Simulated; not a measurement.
**Relaxing random alloy of the polar orthorhombic (Pca2_1) HfO2 with Si on Hf sites line, x = 0.125 (96 atoms)**

How does random alloy of the polar orthorhombic (Pca2_1) HfO2 with Si on Hf sites line, x = 0.125 (96 atoms) relax, and what do bonds, charges and levels look like afterwards?

Calculated with an electronic-structure code; Kohn-Sham DFT, PBE, PAW (set soft_2), plane waves.

Most raw output is cut from this account.

## Step 1: The structure

The cell holds 96 atoms: 28 Hf, 64 O and 4 Si. Its edges and angles: a = 10.448 Å, b = 10.012 Å, c = 10.071 Å, α = 90.0°, β = 90.0°, γ = 90.0°. It derives from HfO2 (polar orthorhombic (Pca2_1) HfO2 with Si on Hf sites) and SiO2, repeated 2×2×2. Polar orthorhombic (Pca2_1) HfO2 with Si on Hf sites: 96 atoms, 4 of 32 Hf sites given to Si at random, cell and internal coordinates interpolated linearly between the end members (Vegard's rule); not relaxed, displaced by a Gaussian of 0.02 Å. Lattice constants are starting values near those of PBE.

What the set-up can't give: The host structure and its lattice constant were typed by rule, without a check against the phase diagram. The levels lack spin–orbit coupling, which is large for the heavy elements here.

## Step 2: Single point at the start

The forces at the start show how far the geometry lies from a minimum of this functional.

input.yaml

```yaml
crystal:
  lattice:
    - [10.44778, 0.0, 0.0]
    - [0.0, 10.01162, 0.0]
    - [0.0, 0.0, 10.0711]
  atoms:
    - { symbol: Hf, position: [0.01861, 0.13128, 0.12895] }
    - { symbol: Hf, position: [0.48245, 0.36923, 0.37543] }
    - { symbol: Hf, position: [0.26884, 0.36598, 0.13063] }
    - { symbol: Hf, position: [0.23402, 0.13542, 0.37591] }
    - { symbol: O, position: [0.17938, 0.03023, 0.05525] }
    - { symbol: O, position: [0.31789, 0.46866, 0.30126] }
    - { symbol: O, position: [0.43008, 0.47016, 0.05081] }
    - { symbol: O, position: [0.07219, 0.0328, 0.304] }
    - { symbol: O, position: [0.36522, 0.23063, 0.00426] }
    - { symbol: O, position: [0.13471, 0.26746, 0.25555] }
    - { symbol: O, position: [0.11218, 0.26721, 0.00314] }
    - { symbol: O, position: [0.38488, 0.23066, 0.25447] }
    - { symbol: Hf, position: [0.01336, 0.13297, 0.6333] }
    - { symbol: Hf, position: [0.48592, 0.36712, 0.87824] }
    - { symbol: Hf, position: [0.26407, 0.37088, 0.6301] }
    - { symbol: Hf, position: [0.23328, 0.13288, 0.88417] }
    - { symbol: O, position: [0.18023, 0.03223, 0.5536] }
    - { symbol: O, position: [0.31933, 0.46672, 0.80231] }
    - { symbol: O, position: [0.4296, 0.47017, 0.55467] }
    - { symbol: O, position: [0.07178, 0.03157, 0.80476] }
    - { symbol: O, position: [0.36206, 0.2345, 0.50552] }
    - { symbol: O, position: [0.13593, 0.26898, 0.75435] }
    - { symbol: O, position: [0.11567, 0.27104, 0.50884] }
    - { symbol: O, position: [0.38383, 0.22912, 0.7535] }
    - { symbol: Hf, position: [0.01581, 0.63425, 0.13063] }
    - { symbol: Hf, position: [0.48063, 0.86689, 0.38164] }
    - { symbol: Si, position: [0.26594, 0.86902, 0.12956] }
    - { symbol: Hf, position: [0.23412, 0.63287, 0.38081] }
    - { symbol: O, position: [0.18038, 0.53124, 0.05167] }
    - { symbol: O, position: [0.32072, 0.96924, 0.30524] }
    - { symbol: O, position: [0.4323, 0.96937, 0.05225] }
    - { symbol: O, position: [0.06878, 0.53185, 0.30315] }
    - { symbol: O, position: [0.36284, 0.73209, 0.00327] }
    - { symbol: O, position: [0.13784, 0.76711, 0.25693] }
    - { symbol: O, position: [0.11427, 0.76919, 0.00233] }
    - { symbol: O, position: [0.38682, 0.73348, 0.25261] }
    - { symbol: Hf, position: [0.01499, 0.63257, 0.62727] }
    - { symbol: Hf, position: [0.4851, 0.86919, 0.87829] }
    - { symbol: Si, position: [0.26617, 0.86488, 0.62992] }
    - { symbol: Hf, position: [0.23141, 0.63474, 0.88081] }
    - { symbol: O, position: [0.17995, 0.52945, 0.55553] }
    - { symbol: O, position: [0.32377, 0.96529, 0.80545] }
    - { symbol: O, position: [0.43312, 0.96968, 0.55062] }
    - { symbol: O, position: [0.07165, 0.53064, 0.8018] }
    - { symbol: O, position: [0.36115, 0.7331, 0.50607] }
    - { symbol: O, position: [0.13531, 0.76904, 0.75223] }
    - { symbol: O, position: [0.11503, 0.76809, 0.50413] }
    - { symbol: O, position: [0.38631, 0.73374, 0.75599] }
    - { symbol: Hf, position: [0.51651, 0.13278, 0.13015] }
    - { symbol: Hf, position: [0.98568, 0.36796, 0.38136] }
    - { symbol: Hf, position: [0.76491, 0.36264, 0.13206] }
    - { symbol: Hf, position: [0.73869, 0.13338, 0.3798] }
    - { symbol: O, position: [0.67974, 0.03076, 0.05303] }
    - { symbol: O, position: [0.81785, 0.46797, 0.30102] }
    - { symbol: O, position: [0.93048, 0.46841, 0.05398] }
    - { symbol: O, position: [0.56967, 0.03297, 0.30342] }
    - { symbol: O, position: [0.86769, 0.22821, 0.00322] }
    - { symbol: O, position: [0.63823, 0.27305, 0.25401] }
    - { symbol: O, position: [0.61358, 0.26755, 0.00714] }
    - { symbol: O, position: [0.88595, 0.23336, 0.25386] }
    - { symbol: Hf, position: [0.51306, 0.13313, 0.631] }
    - { symbol: Si, position: [0.98698, 0.36728, 0.87877] }
    - { symbol: Hf, position: [0.76658, 0.36798, 0.63056] }
    - { symbol: Si, position: [0.73436, 0.13482, 0.88073] }
    - { symbol: O, position: [0.68365, 0.03322, 0.55431] }
    - { symbol: O, position: [0.81688, 0.4702, 0.80383] }
    - { symbol: O, position: [0.93155, 0.47109, 0.5522] }
    - { symbol: O, position: [0.57158, 0.02988, 0.80688] }
    - { symbol: O, position: [0.86095, 0.22848, 0.50122] }
    - { symbol: O, position: [0.6348, 0.26576, 0.75838] }
    - { symbol: O, position: [0.61287, 0.26532, 0.50671] }
    - { symbol: O, position: [0.88538, 0.22953, 0.75624] }
    - { symbol: Hf, position: [0.51669, 0.63163, 0.1328] }
    - { symbol: Hf, position: [0.98475, 0.87073, 0.381] }
    - { symbol: Hf, position: [0.76848, 0.86772, 0.12758] }
    - { symbol: Hf, position: [0.73919, 0.63141, 0.37961] }
    - { symbol: O, position: [0.67866, 0.53059, 0.05348] }
    - { symbol: O, position: [0.82039, 0.97032, 0.30656] }
    [... 12 atom lines left out ...]
    - { symbol: O, position: [0.9316, 0.97208, 0.55451] }
    - { symbol: O, position: [0.57169, 0.52925, 0.80128] }
    - { symbol: O, position: [0.86074, 0.73446, 0.504] }
    - { symbol: O, position: [0.63918, 0.76644, 0.75363] }
    - { symbol: O, position: [0.61368, 0.76984, 0.50462] }
    - { symbol: O, position: [0.8869, 0.73203, 0.75485] }
kpoints:
  mp_grid: { grid: [2, 2, 2] }
hamiltonian:
  xc: pbe
scf:
  occupations: { method: fermi_dirac, width: 0.025 }
output:
  forces: true
```

The run is started by

```bash
$ dft run input.yaml --threads 5 --pin off --max-ram 76800MiB --backend cuda --events-out ev --progress --plain --runs-dir out
```

Run time: 4.7 s. Hardware: 1 × NVIDIA H100 80GB HBM3 with 5 threads of AMD EPYC 7R13 (Zen 3), shared host; peak memory 1.4 GiB.

That memory is the host's; the program planned up to 17.6 GiB on the GPU.

Numbers from this run:

- free energy: -479200.9900 eV
- free energy per atom: -4991.6770 eV/atom
- SCF cycles: 11
- r.m.s. force component: 0.8407 eV/Å
- longest force: 3.375 eV/Å
- Fermi energy: 15.2 eV

The r.m.s. force component of 0.84 eV/Å sets the starting point.

Length of the force by element:

```csv
element,coordination,atoms,mean length of the force (eV/Å),spread,least,most
Hf,all,28,1.07,0.487,0.140,2.08
O,all,64,1.27,0.921,0.122,3.38
Si,all,4,1.33,0.0783,1.23,1.45
```

## Step 3: Cell and atoms relaxed

The cell is relaxed with the atoms, since the starting lattice needn't suit this functional.

input.yaml: that of step 2 with these lines changed.

```diff
@@ -15 +15,5 @@
   forces: true
+relax:
+  f_tol: 0.04
+  max_steps: 150
+  cell: {}
```

Wall time 94 s (1 × NVIDIA H100 80GB HBM3 with 5 threads); peak memory 1.5 GiB; 4.2 min of CPU time.

That memory is the host's; the program planned up to 18 GiB on the GPU.

The program notes that the band table was not solved further than the SCF left it.

Step by step (22 of 27):

```csv
step,energy less that of the first step (eV),largest force component (eV/Å),pressure (GPa),volume (Å³)
1,0.0000,2.6484,4.00,1053.43
2,-5.0293,1.7460,-3.39,1072.18
3,-7.6280,1.3918,-2.03,1065.94
5,-11.3480,0.8609,1.08,1061.10
6,-12.3878,0.4922,0.79,1068.64
7,-12.8823,0.1637,0.26,1077.99
8,-12.9735,0.3687,0.09,1083.21
10,-13.2273,0.4115,0.25,1087.84
11,-13.2681,0.4463,-0.32,1091.79
12,-13.5363,0.4737,0.29,1087.14
13,-13.7105,0.5007,0.20,1087.17
15,-14.2151,0.4716,0.06,1088.24
16,-14.3264,0.3278,-0.23,1090.15
17,-14.5628,0.3012,0.11,1086.87
18,-14.8876,0.4133,-0.01,1085.27
20,-15.4394,0.4899,-0.02,1082.78
21,-15.4448,0.5149,-0.04,1082.91
22,-15.5186,0.0538,0.00,1082.64
23,-15.5233,0.0140,0.00,1082.56
25,-15.7064,0.0321,0.00,1084.33
26,-15.7079,0.0116,0.00,1084.17
27*,-15.7159,0.0116,0.01,1084.17
```

Relaxation steps marked * repeat the geometry before them on a plane-wave basis chosen anew for their cell, so energy and pressure can jump there. Other such steps can lie between the rows shown.

```csv
cell as run,before,after,change
a (Å),10.448,10.609,+1.5 %
b (Å),10.012,10.060,+0.5 %
c (Å),10.071,10.165,+0.9 %
α (°),90.00,89.65,-0.4 %
β (°),90.00,88.08,-2.1 %
γ (°),90.00,89.34,-0.7 %
volume (Å³/atom),10.97,11.29,+2.9 %
```

The atoms that moved most (Å, as changes of fractional coordinates times the final cell):

```csv
atom,dx,dy,dz,length
O43,-0.317,0.540,-0.905,1.100
O31,-0.232,0.609,-0.843,1.066
O66,0.362,0.614,-0.642,0.959
O56,0.011,-0.683,-0.638,0.935
O30,-0.065,0.189,-0.852,0.875
O42,-0.019,0.146,-0.839,0.852
O70,0.400,-0.311,0.666,0.837
O72,0.472,0.655,0.181,0.827
```

The relaxation changed the energy by -164 meV/atom, and atoms moved by 0.51 Å r.m.s., 1.1 Å at most.

## Step 4: Local order after relaxation

Bonds before and after, by the cutoffs listed below:

```csv
pair,bonds before,bonds after,mean before (Å),mean after (Å),spread before (Å),spread after (Å)
O-Hf,196,204,2.139,2.203,0.083,0.163
O-Si,8,16,2.050,1.681,0.028,0.012
```

Density 9.39 g/cm³, 11.29 Å³ an atom.

g(r), total and by pair (bins of 0.2 Å):

```csv
r (Å),total,O-O,O-Hf,O-Si,Hf-Hf,Hf-Si,Si-Si
1.60,0.50,0.00,0.00,9.00,0.00,0.00,0.00
1.80,0.03,0.00,0.00,0.56,0.00,0.00,0.00
2.00,1.56,0.00,4.01,0.00,0.00,0.00,0.00
2.20,1.66,0.00,4.26,0.00,0.00,0.00,0.00
2.40,0.72,0.24,1.58,0.00,0.00,0.00,0.00
2.60,1.67,3.44,0.29,0.47,0.00,0.00,0.00
2.80,1.39,2.71,0.21,1.96,0.00,0.00,0.00
3.00,0.62,1.01,0.32,0.96,0.00,0.00,0.00
3.20,0.38,0.75,0.12,0.00,0.00,0.00,0.00
3.40,0.77,0.94,0.06,0.00,2.43,5.21,0.00
3.60,1.12,0.72,0.38,0.25,5.88,5.73,0.00
3.80,1.10,0.58,1.30,1.40,2.85,0.79,0.00
4.00,1.14,0.78,1.54,1.66,0.69,1.44,3.50
4.20,1.38,1.20,1.71,2.88,0.12,0.45,0.00
4.40,1.26,1.10,1.75,1.55,0.06,0.00,0.00
4.60,0.91,0.82,1.33,0.55,0.00,0.00,0.00
4.80,0.58,0.51,0.79,0.37,0.24,0.16,0.00
5.00,0.85,1.03,0.61,0.34,1.23,0.93,2.10
5.20,1.14,1.42,0.83,1.05,1.12,1.28,2.06
5.40,1.02,1.27,0.93,1.32,0.19,0.41,0.00
5.60,0.92,0.92,1.04,1.35,0.32,0.12,0.00
5.80,0.87,0.97,0.90,0.65,0.52,0.23,0.00
6.00,0.88,1.05,0.59,0.52,1.31,1.59,2.92
6.20,1.11,1.10,0.76,0.87,2.29,2.90,5.65
6.40,1.40,1.13,1.46,1.27,2.48,1.72,1.30
6.60,1.03,0.92,1.13,0.97,1.29,0.53,1.21
6.80,0.82,0.83,0.87,0.99,0.47,0.67,0.00
7.00,0.83,0.79,0.82,1.10,0.79,1.25,0.00
```

Bonds by pair of elements; cutoffs follow the first minimum of g(r), held within bounds set by covalent radii, and pairs that aren't listed don't count as bonded:

```csv
pair A-B,cutoff (Å),bonds,mean length (Å),spread (Å),shortest (Å),B about A,A about B
O-Hf,2.82,204,2.20,0.163,2.00,3.19,7.29
O-Si,2.08,16,1.68,0.012,1.66,0.25,4
```

How many atoms have how many bonded neighbours:

```csv
element,mean,3,4,7,8
Hf,7.29,0,0,20,8
O,3.44,36,28,0,0
Si,4,0,4,0,0
```

Bond angles, per cent of each kind in bins of 5°:

```csv
angle (°),O-Hf-O,Hf-O-Hf,Hf-O-Si,O-Si-O
60–65,0.8,0.0,0.0,0.0
65–70,5.6,0.0,0.0,0.0
70–75,21.6,0.0,0.0,0.0
75–80,14.1,0.0,0.0,0.0
80–85,3.3,0.0,0.0,0.0
85–90,2.3,1.2,0.0,0.0
90–95,5.0,4.2,0.0,0.0
95–100,2.9,9.6,0.0,0.0
100–105,2.6,19.6,0.0,33.3
105–110,4.7,18.8,0.0,33.3
110–115,5.0,16.7,2.8,0.0
115–120,4.2,7.1,25.0,25.0
120–125,3.4,11.3,41.7,8.3
125–130,5.3,5.8,27.8,0.0
130–135,3.9,4.6,2.8,0.0
135–140,0.9,1.2,0.0,0.0
140–145,0.9,0.0,0.0,0.0
145–150,0.6,0.0,0.0,0.0
150–155,3.4,0.0,0.0,0.0
155–160,3.6,0.0,0.0,0.0
160–165,2.5,0.0,0.0,0.0
165–170,2.2,0.0,0.0,0.0
170–175,1.2,0.0,0.0,0.0
```

Bond angles (no mean is given where the spread exceeds 20°):

```csv
angle,count,mean (°),spread (°)
O-Hf-O,644,-,-
Hf-O-Hf,240,111,11
Hf-O-Si,36,123,4.2
O-Si-O,24,110,7
```

Bond length by coordination (bonds to H left out):

```csv
element,coordination,atoms,mean bond length (Å)
Hf,7,20,2.18
Hf,8,8,2.25
O,3,36,2.09
O,4,28,2.24
```

With the cutoffs above, 71 % of Hf atoms have 7, 56 % of O atoms have 3 and all Si atoms have 4 bonded neighbours.

[end of part 1 of 2]

[Logs are printed without paths, hosts, clocks, repeated set-up lines and the standing remarks that a program may print on its own settings, such as how far it seeks lower states.]

[Hosts, paths, dates, database ids (printed as entryN), source tags and the programs' standing remarks are cut or masked in the printed files.]
